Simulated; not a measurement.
# An extra electron or hole in a frame of liquid 1,3,5-triphenylbenzene from 473 K (126 atoms), part 2 of 4

Aim: add and remove one electron in a frame of liquid 1,3,5-triphenylbenzene from 473 K (126 atoms), with atoms held and relaxed, and read trapping energy and localisation.

Kohn-Sham DFT, revPBE+D3(BJ), PAW (set soft_2), plane waves.

The cell: 72 C and 54 H. The network of contacts between molecules at the start is that of the classical potential that made the cell. Only the Γ point is sampled, in a cell whose shortest periodic width is 11 Å. The liquid is relaxed first.

So far. Step 2 (Single point at the start): The r.m.s. force at the start is 1.2 eV/Å. Step 3 (Relaxation): The relaxation converged after 36 steps, 8.16 eV below its start, with a largest force component of 0.022 eV/Å.

### Step 4. Single point at the relaxed geometry

The electronic structure is read at the final geometry, in a run of its own.

input.yaml

```yaml
crystal:
  lattice:
    - [11.40104, 0.0, 0.0]
    - [0.0, 11.40104, 0.0]
    - [0.0, 0.0, 11.40104]
  atoms:
    - { symbol: C, position: [0.91587, 0.27886, 0.19735] }
    - { symbol: C, position: [0.89092, 0.21276, 0.09724] }
    - { symbol: C, position: [0.92087, 0.25553, 0.98612] }
    - { symbol: C, position: [0.9757, 0.36489, 0.97614] }
    - { symbol: C, position: [0.00034, 0.43094, 0.07644] }
    - { symbol: C, position: [0.97094, 0.38917, 0.18902] }
    [... 114 atom lines left out ...]
    - { symbol: H, position: [0.33684, 0.39054, 0.526] }
    - { symbol: H, position: [0.17781, 0.34087, 0.66363] }
    - { symbol: H, position: [0.02412, 0.19602, 0.60662] }
    - { symbol: H, position: [0.02848, 0.10732, 0.40655] }
    - { symbol: H, position: [0.18512, 0.16068, 0.26685] }
    - { symbol: H, position: [0.40639, 0.47888, 0.36691] }
kpoints:
  mp_grid: { grid: [1, 1, 1] }
hamiltonian:
  xc: revpbe
  dispersion: d3bj
scf:
  occupations: { method: fermi_dirac, width: 0.05 }
output:
  forces: true
  stress: true
  populations: true
  dos:
    method: { smearing: { sigma: 0.15 } }
    de: 0.1
    projected: { site_lists: { C: [C], H: [H] } }
  eigenvalues: true
  write_density: true
  write_potential: true
  volumetric_format: npy
  elf: true
```

Launch:

```sh
dft run input.yaml --threads 4 --pin off --max-ram 8192MiB --backend cpu --events-out ev --progress --plain --runs-dir out
```

Numbers of over 12 decimals in the logs are rounded to 6 here.

The log of the run:

```text
[...]
Crystal: 126 atoms, lattice volume = 1481.950 Å³
Basis set: ecut = 420 eV, 28887 PW (Γ), exchange–correlation on 160×160×160 points (8 copies of the dense FFT grid, shifted against one another)
Bands: 297, of which v1, the nominal top of the filled ones, is band 171 counted from 1 (170 counted from 0)
Symmetry: 1 space group operations
[...]
k-points: 1
[...]
SCF iter   1: F=—  HF=-19017.554451 eV  |F-HF|=—  |Δ(HF+E_count)|=         —  Δρ=3.92e-3  dr2=2.52e-1  ethr=1.77e-3  ⟨swp⟩=6.0  Hψ=1367  notcnv=0  defer=57
[...]
SCF iter  10: F=-19017.581679 eV  HF=-19017.581679 eV  |F-HF|=1.36e-8  |Δ(HF+E_count)|=   7.58e-8  Δρ=5.83e-7  dr2=9.23e-9  ethr=2.92e-11  ⟨swp⟩=9.0  Hψ=1747  notcnv=0
SCF 1 converged in 10 iterations: F = -19017.581679 eV  dr2 = 9.23e-9
[...]
WARN: The input density's exchange-correlation potential varies sharply where the density is thin. Do not read a vacuum level from v_tot or v_xc, or from such a field of the output density. On a cell that repeats whose density bears no net charge and no dipole along the vacuum's axis use v_es (v_loc + v_h of the components); [...]
SCF converged after 10 iterations
Free energy (F): -19017.581679 eV
[...]
Internal energy: -19017.581679 eV  (E = F + TS)
E sigma→0 (E₀):  -19017.581679 eV
Fermi energy:    1.499001 eV
[...]
--- Forces (eV/Å), atoms counted from 1 ---
  atom   1  C     -0.00150025    -0.00766823    -0.00222307
  atom   2  C      0.00477692     0.01123105     0.00152316
  atom   3  C     -0.00207075    -0.00421513     0.00536037
  atom   4  C      0.00514854     0.00365969     0.00385940
  atom   5  C     -0.00525171    -0.00116948    -0.00460880
  atom   6  C      0.00368783     0.00573852     0.00217152
  atom   7  C     -0.00553903    -0.00123726    -0.00069567
  atom   8  C      0.00220326    -0.00159904     0.00675692
  atom   9  C      0.00178033     0.00364064     0.00289015
  atom  10  C     -0.00184714     0.00096753    -0.00542789
  atom  11  C      0.00006324     0.00597125    -0.00505752
  atom  12  C      0.00438511     0.00312695     0.00702835
  atom  13  C     -0.00981923    -0.00513859     0.00221780
  atom  14  C      0.00111663     0.00343252    -0.00195534
[...]
atom 125  H     -0.00334882    -0.00234097    -0.00536944
  atom 126  H      0.00081617     0.00448434     0.00027305
  max |Σ_I F_I| component: 2.09e-5 eV/Å
--- Stress (GPa, compression-positive) ---
       -0.487802       0.052774       0.027110
        0.052775      -0.392571      -0.005007
        0.027111      -0.005007      -0.421281
  P = ⅓ Tr σ = -0.4339 GPa (-4.339 kbar)
--- Band table (eV) ---
[...]
--- Löwdin populations: 126 sites ---
  site symbol       q [e]
     0      C      4.1293
     1      C      4.1230
     2      C      4.1228
[...]
125      H      0.8121
  spilling = 0.012559 (of n_electrons = 342.000000)
```

Elapsed: 22 s, on 4 threads of Arm Neoverse V1, shared host; peak memory 1.5 GiB; 83 s of CPU time.

The program notes that the exchange-correlation potential is rough where the density is thin.

Read from the output:

| Property | Result |
| --- | --- |
| free energy | -19017.5817 eV |
| free energy per atom | -150.9332 eV/atom |
| SCF cycles | 10 |
| pressure | -0.4339 GPa |
| r.m.s. force component | 0.00535 eV/Å |
| longest force | 0.02732 eV/Å |
| Fermi energy | 1.499 eV |
| gap (highest filled to lowest empty level) | 3.323 eV |
| spilling of the projection | 0.01256 |

Löwdin charges by element (they lack the spilled electrons, 0.034 e an atom on average):

```tsv
element	coordination	atoms	mean charge (e)	spread	least	most
C	all	72	-0.0832	0.0739	-0.15	0.0548
H	all	54	0.190	0.0061	0.176	0.203
```

Density of states as counts of states in windows of 1 eV (from the Fermi level), total and the larger projections:

```tsv
from (eV)	to (eV)	total	C p	H s
-10	-9	6.9	5.0	1.4
-9	-8	20.3	13.0	4.9
-8	-7	32.1	22.6	5.7
-7	-6	43.1	33.7	7.9
-6	-5	30.3	26.4	3.4
-5	-4	40.4	31.7	8.2
-4	-3	12.9	12.5	0.3
-3	-2	25.2	25.0	0.0
-2	-1	10.9	10.8	0.0
-1	1	0.0	0.0	0.0
1	2	11.7	11.1	0.1
2	3	26.1	22.7	1.1
3	4	18.3	11.3	2.5
4	5	14.8	2.2	4.8
```

Between -19 and -10 eV lie 120 more states.

The levels nearest the highest filled one (over half full), pooled over k-points and spins:

```tsv
level less the highest filled one (eV)	occupation
-0.227	2
-0.204	2
-0.170	2
-0.125	2
-0.0676	2
0	2
3.32	0
3.39	0
3.43	0
3.44	0
3.46	0
3.58	0
```

Valence density in the bc plane at fractional x = 0.381, with atoms of C and H within 0.2 Å of it. It is the smooth field of the valence electrons, not physical close to the nuclei.

Ten even steps from '0' (0.0 e/Å³) to '9' (2.0 e/Å³), each cell a mean:
```
00000000000014896435899973000000
00000011111125983112598520000000
00011123444458984213697200000000
00233222588988898667897310000000
02475211378743358898777520000000
35897211245310125763223310000001
78876311122100014531000000000002
33333211000000001210000000000001
00000000000000000000000000000000
00000000000000000000000011000000
00000000000010000000001344200000
00000000000111000000013797410000
00000000000000000000013688621000
00000000000000000000001246642000
00000000122111231000000024763100
00000001466533441000000026973100
00000124799854310000000136963000
00025567875432100000000024774100
00038776531100000000000001485100
00001232100000000001000000121000
00000000000000000135200000000000
00000000000011101367310000000000
00000000000146545788521110000000
00000000000036889989975563000000
```
Columns run along b (11.4 Å), rows up along c (11.4 Å). Atoms in or near the plane, at fractional coordinates: C at (0.77, 0.50), H at (0.87, 0.22), C at (0.32, 0.83), C at (0.45, 0.87), C at (0.54, 0.80), C at (0.66, 0.84), C at (0.68, 0.96), C at (0.58, 0.04), C at (0.47, 0.99), C at (0.09, 0.74), H at (0.77, 0.99), H at (0.00, 0.71), C at (0.30, 0.31), H at (0.13, 0.23).

Electrostatic potential energy in the bc plane at fractional x = 0.381, with atoms of C and H within 0.2 Å of it. With pseudopotentials it is smooth inside the atoms' cores, unlike the true potential.

Ten even steps from '_' (-55 eV) to '@' (6 eV), each cell a mean:
```
@@@@@@@@@@@@@@@@@@@@@@@@@@**::__==######==____====**@@@@@@@@@@@@
@@@@@@@@@@@@@@@@@@@@@@@@%%**==++%%@@@@%%**..::**%%@@@@@@@@@@@@@@
@@@@@@@@@@@@@@%%%%##**####..__..##%%%%%%++--**%%@@@@@@@@@@@@@@@@
@@@@@@%%%%%%%%%%##::__..++--..::++==++**..__--%%@@@@@@@@@@@@@@@@
@@%%##**##%%@@@@##--__::##%%####::__..++==::++**%%@@@@@@@@@@@@@@
%%**..__--%%@@@@%%%%##%%@@@@@@%%++::==%%%%%%%%**%%@@@@@@@@@@@@@@
--++..__==%%@@@@@@@@@@@@@@@@@@@@##**%%@@@@@@@@@@@@@@@@@@@@@@@@**
##%%%%##%%@@@@@@@@@@@@@@@@@@@@@@%%%%@@@@@@@@@@@@@@@@@@@@@@@@@@%%
@@@@@@@@@@@@@@@@@@@@@@@@@@@@@@@@@@@@@@@@@@@@@@@@@@@@@@@@@@@@@@@@
@@@@@@@@@@@@@@@@@@@@@@@@@@@@@@@@@@@@@@@@@@@@@@@@@@@@@@@@@@@@@@@@
@@@@@@@@@@@@@@@@@@@@@@@@@@@@@@@@@@@@@@@@@@@@@@##****%%@@@@@@@@@@
@@@@@@@@@@@@@@@@@@@@@@@@@@@@@@@@@@@@@@@@@@@@%%==____++@@@@@@@@@@
@@@@@@@@@@@@@@@@@@@@@@@@@@@@@@@@@@@@@@@@@@@@%%++..::**%%@@@@@@@@
@@@@@@@@@@@@@@@@@@@@@@@@@@@@@@@@@@@@@@@@@@@@@@%%##**++**%%@@@@@@
@@@@@@@@@@@@@@@@@@%%%%@@@@@@%%**%%@@@@@@@@@@@@@@%%**--==##@@@@@@
@@@@@@@@@@@@@@@@**::--**%%##%%**%%@@@@@@@@@@@@@@%%**==**%%@@@@@@
@@@@@@@@@@@@%%##--____==####%%@@@@@@@@@@@@@@@@@@##--__--%%@@@@@@
@@@@@@##++##====++====##%%%%@@@@@@@@@@@@@@@@@@@@%%++--++##@@@@@@
@@@@@@**--**----**%%@@@@@@@@@@@@@@@@@@@@@@@@@@@@@@@@%%--==%%@@@@
@@@@@@@@@@%%####%%@@@@@@@@@@@@@@@@@@@@%%@@@@@@@@@@@@@@####@@@@@@
@@@@@@@@@@@@@@@@@@@@@@@@@@@@@@@@@@@@##++%%@@@@@@@@@@@@@@@@@@@@@@
@@@@@@@@@@@@@@@@@@@@@@@@%%%%@@@@@@%%**++%%@@@@@@@@@@@@@@@@@@@@@@
@@@@@@@@@@@@@@@@@@@@@@%%++++##**##==____++%%@@@@@@@@@@@@@@@@@@@@
@@@@@@@@@@@@@@@@@@@@@@@@%%**..__--==....++++++##==++@@@@@@@@@@@@
```
Columns run along b (11.4 Å; values clipped at the 3rd and 97th percentile), rows up along c (11.4 Å). Atoms in or near the plane, at fractional coordinates: C at (0.77, 0.50), H at (0.87, 0.22), C at (0.32, 0.83), C at (0.45, 0.87), C at (0.54, 0.80), C at (0.66, 0.84), C at (0.68, 0.96), C at (0.58, 0.04), C at (0.47, 0.99), C at (0.09, 0.74), H at (0.77, 0.99), H at (0.00, 0.71), C at (0.30, 0.31), H at (0.13, 0.23).

The highest filled and lowest empty levels differ by 3.32 eV (at Γ alone); a semilocal functional tends to put such gaps too low. In a disordered cell it changes from sample to sample and from frame to frame. Mean Löwdin charges: C -0.08, H +0.19 e (they miss 1.3 % of the electrons, so they add up to more than the cell's charge). The largest share in the top eV of filled states is C p (100 % of the projected weight), and in the lowest eV of empty states C p (98 % of the projected weight).

### Step 5. An extra electron, atoms held

The electron count changes by one with the atoms held: a vertical process, on a uniform background, with spin and a narrow Fermi–Dirac smearing. Its energy against the neutral cell hangs on the program's zero of potential.

input.yaml

```yaml
crystal:
  lattice:
    - [11.40104, 0.0, 0.0]
    - [0.0, 11.40104, 0.0]
    - [0.0, 0.0, 11.40104]
  atoms:
    [... the 126 atom lines of step 4 ...]
total_charge: -1
kpoints:
  mp_grid: { grid: [1, 1, 1] }
hamiltonian:
  xc: revpbe
  dispersion: d3bj
scf:
  occupations: { method: fermi_dirac, width: 0.01 }
  lower_state_search: "off"
output:
  forces: true
  stress: true
  populations: true
  dos:
    method: { smearing: { sigma: 0.1 } }
    de: 0.1
    projected: { site_lists: { C: [C], H: [H] } }
  eigenvalues: true
  write_density: true
  write_potential: true
  volumetric_format: npy
magnetization:
  spin_polarized: true
  initial_magnetization: 1
```

The log of the run:

```text
[...]
Crystal: 126 atoms, lattice volume = 1481.950 Å³
Basis set: ecut = 420 eV, 28887 PW (Γ), exchange–correlation on 160×160×160 points (8 copies of the dense FFT grid, shifted against one another)
Bands: 298, of which v1, the nominal top of the filled ones, is band 172 counted from 1 (171 counted from 0)
Symmetry: 1 space group operations
[...]
k-points: 1
[...]
Starting moments: Σ|m| = 1 μB on 126 of 126 sites
[...]
SCF iter   1: F=—  HF=-19078.322544 eV  |F-HF|=—  |Δ(HF+E_count)|=         —  Δρ=5.34e-2 (↑5.31e-2 ↓5.34e-2)  dr2=1.80e2  dr2_m=1.96e-2  M=1.000 μB ∫|m|=1.009 μB  β_m=1.00  ethr=3.10e-3  ⟨swp⟩=5.0  Hψ=2410  notcnv=0  defer=186
[...]
spin=Collinear: Resta preconditioning applied to the charge; magnetization (m = ρ↑ − ρ↓) channel mixes plain (no charge-response kernel on spin).
SCF iter   2: F=—  HF=-19039.728078 eV  |F-HF|=—  |Δ(HF+E_count)|=         —  Δρ=3.51e-2 (↑3.51e-2 ↓3.50e-2)  dr2=7.35e1  dr2_m=1.53e-2  M=0.968 μB ∫|m|=1.080 μB  β_m=0.30  ethr=3.10e-3  ⟨swp⟩=2.0  Hψ=1046  notcnv=0  defer=230
[...]
SCF iter   8: F=—  HF=-19014.357216 eV  |F-HF|=—  |Δ(HF+E_count)|=   6.09e-3  Δρ=6.79e-4 (↑6.79e-4 ↓6.25e-4)  dr2=2.70e-2  dr2_m=5.66e-4  M=0.998 μB ∫|m|=1.127 μB  β_m=0.30  ethr=7.23e-5  ⟨swp⟩=4.5  Hψ=568  notcnv=0  defer=226
[...]
spin-set hold released at iteration 8 (site moments contracting): the magnetisation degrees of freedom join the quasi-Newton model from the next iteration; the mixer history was flushed
SCF iter   9: F=—  HF=-19014.369206 eV  |F-HF|=—  |Δ(HF+E_count)|=   1.20e-2  Δρ=6.53e-4 (↑6.53e-4 ↓4.76e-4)  dr2=2.41e-2  dr2_m=1.03e-3  M=0.997 μB ∫|m|=1.138 μB  β_m=0.49  ethr=7.88e-6  ⟨swp⟩=5.0  Hψ=525  notcnv=0  defer=225
SCF iter  10: F=—  HF=-19014.382507 eV  |F-HF|=—  |Δ(HF+E_count)|=   1.33e-2  Δρ=8.63e-4 (↑8.63e-4 ↓3.11e-4)  dr2=6.42e-2  dr2_m=1.86e-3  M=0.997 μB ∫|m|=1.146 μB  β_m=0.21  ethr=7.04e-6  ⟨swp⟩=5.0  Hψ=689  notcnv=0  defer=226  recentre
[...]
SCF iter  20: F=-19014.384728 eV  HF=-19014.384728 eV  |F-HF|=6.15e-9  |Δ(HF+E_count)|=   2.31e-9  Δρ=3.68e-7 (↑3.68e-7 ↓2.87e-7)  dr2=7.72e-9  dr2_m=7.95e-10  M=0.998 μB ∫|m|=1.165 μB  β_m=0.66  ethr=5.80e-12  ⟨swp⟩=6.0  Hψ=2784  notcnv=0
SCF iter  21: F=-19014.384728 eV  HF=-19014.384728 eV  |F-HF|=7.82e-10  |Δ(HF+E_count)|=  1.35e-10  Δρ=1.69e-7 (↑1.69e-7 ↓1.17e-7)  dr2=1.28e-9  dr2_m=1.82e-10  M=0.998 μB ∫|m|=1.165 μB  ethr=2.25e-12  ⟨swp⟩=6.0  Hψ=3134  notcnv=0
SCF 1 converged in 21 iterations: F = -19014.384728 eV  dr2 = 1.28e-9
[...]
SCF converged after 21 iterations
Magnetization: 0.9984 μB (171.9992 up, 171.0008 down)
Absolute magnetization: 1.1646 μB (∫|ρ↑−ρ↓|, with the PAW one-centre terms)
[...]
Per-site moments (μB) at R_I (Å): [(0.00143284, 0.448772), (0.000195588, 0.449435), (0.00587702, 0.449204), (-0.00123065, 0.449565), (0.00354998, 0.449485), [...]
Free energy (F): -19014.384728 eV
[...]
Internal energy: -19014.377866 eV  (E = F + TS)
E sigma→0 (E₀):  -19014.381297 eV
Entropy (-TS):   -0.006862 eV (-0.054 meV/atom)
Fermi energy:    3.249729 eV
[...]
Σ components = -19014.384728   (vs F -19014.384728, Δ=0.00e0)
--- Forces (eV/Å), atoms counted from 1 ---
  atom   1  C     -0.10118097    -0.11451370    -0.07785057
  atom   2  C     -0.01060878     0.02622111     0.13777237
  atom   3  C     -0.02489864    -0.01646841    -0.12336273
  atom   4  C      0.02961487     0.04006165     0.04487012
[...]
atom 126  H     -0.00940245     0.00297211     0.00297696
  max |Σ_I F_I| component: 4.75e-6 eV/Å
--- Stress (GPa, compression-positive) ---
       -0.568917       0.158605      -0.082233
        0.158606      -0.360427      -0.001138
       -0.082232      -0.001138      -0.448856
  P = ⅓ Tr σ = -0.4594 GPa (-4.594 kbar)
--- Band table (eV) ---
[...]
--- Löwdin populations: 126 sites ---
  site symbol       q [e]    m [muB]
     0      C      4.1359     0.0075
     1      C      4.1318     0.0020
     2      C      4.1415     0.0294
[...]
125      H      0.8176     0.0000
  spilling = 0.012501 (of n_electrons = 343.000000)
```

Elapsed: 63 s, on 4 threads; peak memory 2.5 GiB; 4.1 min of CPU time.

An extra electron, atoms held: the energy stands 3.20 eV above that of the reference, with a moment of 1.00 μB.

The levels nearest the highest filled one (over half full), pooled over k-points and spins:

```tsv
level less the highest filled one (eV)	occupation
-3.31	1
-3.30	1
-3.22	1
0	0.896
0.0434	0.101
0.0821	0.002
0.0955	0.001
0.110	0
```

Spin density in the bc plane at fractional x = 0.381, with atoms of C and H within 0.2 Å of it.

Ten even steps from '_' (-0.37 × 1e-2 e/Å³) to '@' (4.35 × 1e-2 e/Å³), each cell a mean:
```
__________..........__________..__________....__________________
__________..::--::..______________________....__________________
......____..::--::..________..__________________________________
........______..____..______..__________________________________
....::::____________::::....____..--::__________________________
__..::--..________..::::....____..::....________________________
__..==##--..______........________....__________________________
__..::::..________........______________________________________
____....____....________________________________________________
____________..__________________________________________________
________________________________________________________________
________________________________________________________________
________________________________________________________________
________________........______________________________..________
______________....::::..________________________________________
________________..----..________________________________________
______........____....__________________________......__________
__________......____........____________________......__________
__________..**@@==..____________________________________________
________..::**%%==..____________________________________________
________....::::::..____________________________________________
________..........______________________________________________
__________......____________________..__________________________
__________........____________..________________________________
```
Columns run along b (11.4 Å), rows up along c (11.4 Å). Atoms in or near the plane, at fractional coordinates: C at (0.77, 0.50), H at (0.87, 0.22), C at (0.32, 0.83), C at (0.45, 0.87), C at (0.54, 0.80), C at (0.66, 0.84), C at (0.68, 0.96), C at (0.58, 0.04), C at (0.47, 0.99), C at (0.09, 0.74), H at (0.77, 0.99), H at (0.00, 0.71), C at (0.30, 0.31), H at (0.13, 0.23).

(Continued in part 3 of 4.)

[Logs are printed without paths, hosts, clocks, repeated set-up lines and the standing remarks that a program may print on its own settings, such as how far it seeks lower states.]

[Hosts, paths, dates, database ids (printed as entryN), source tags and the programs' standing remarks are cut or masked in the printed files.]
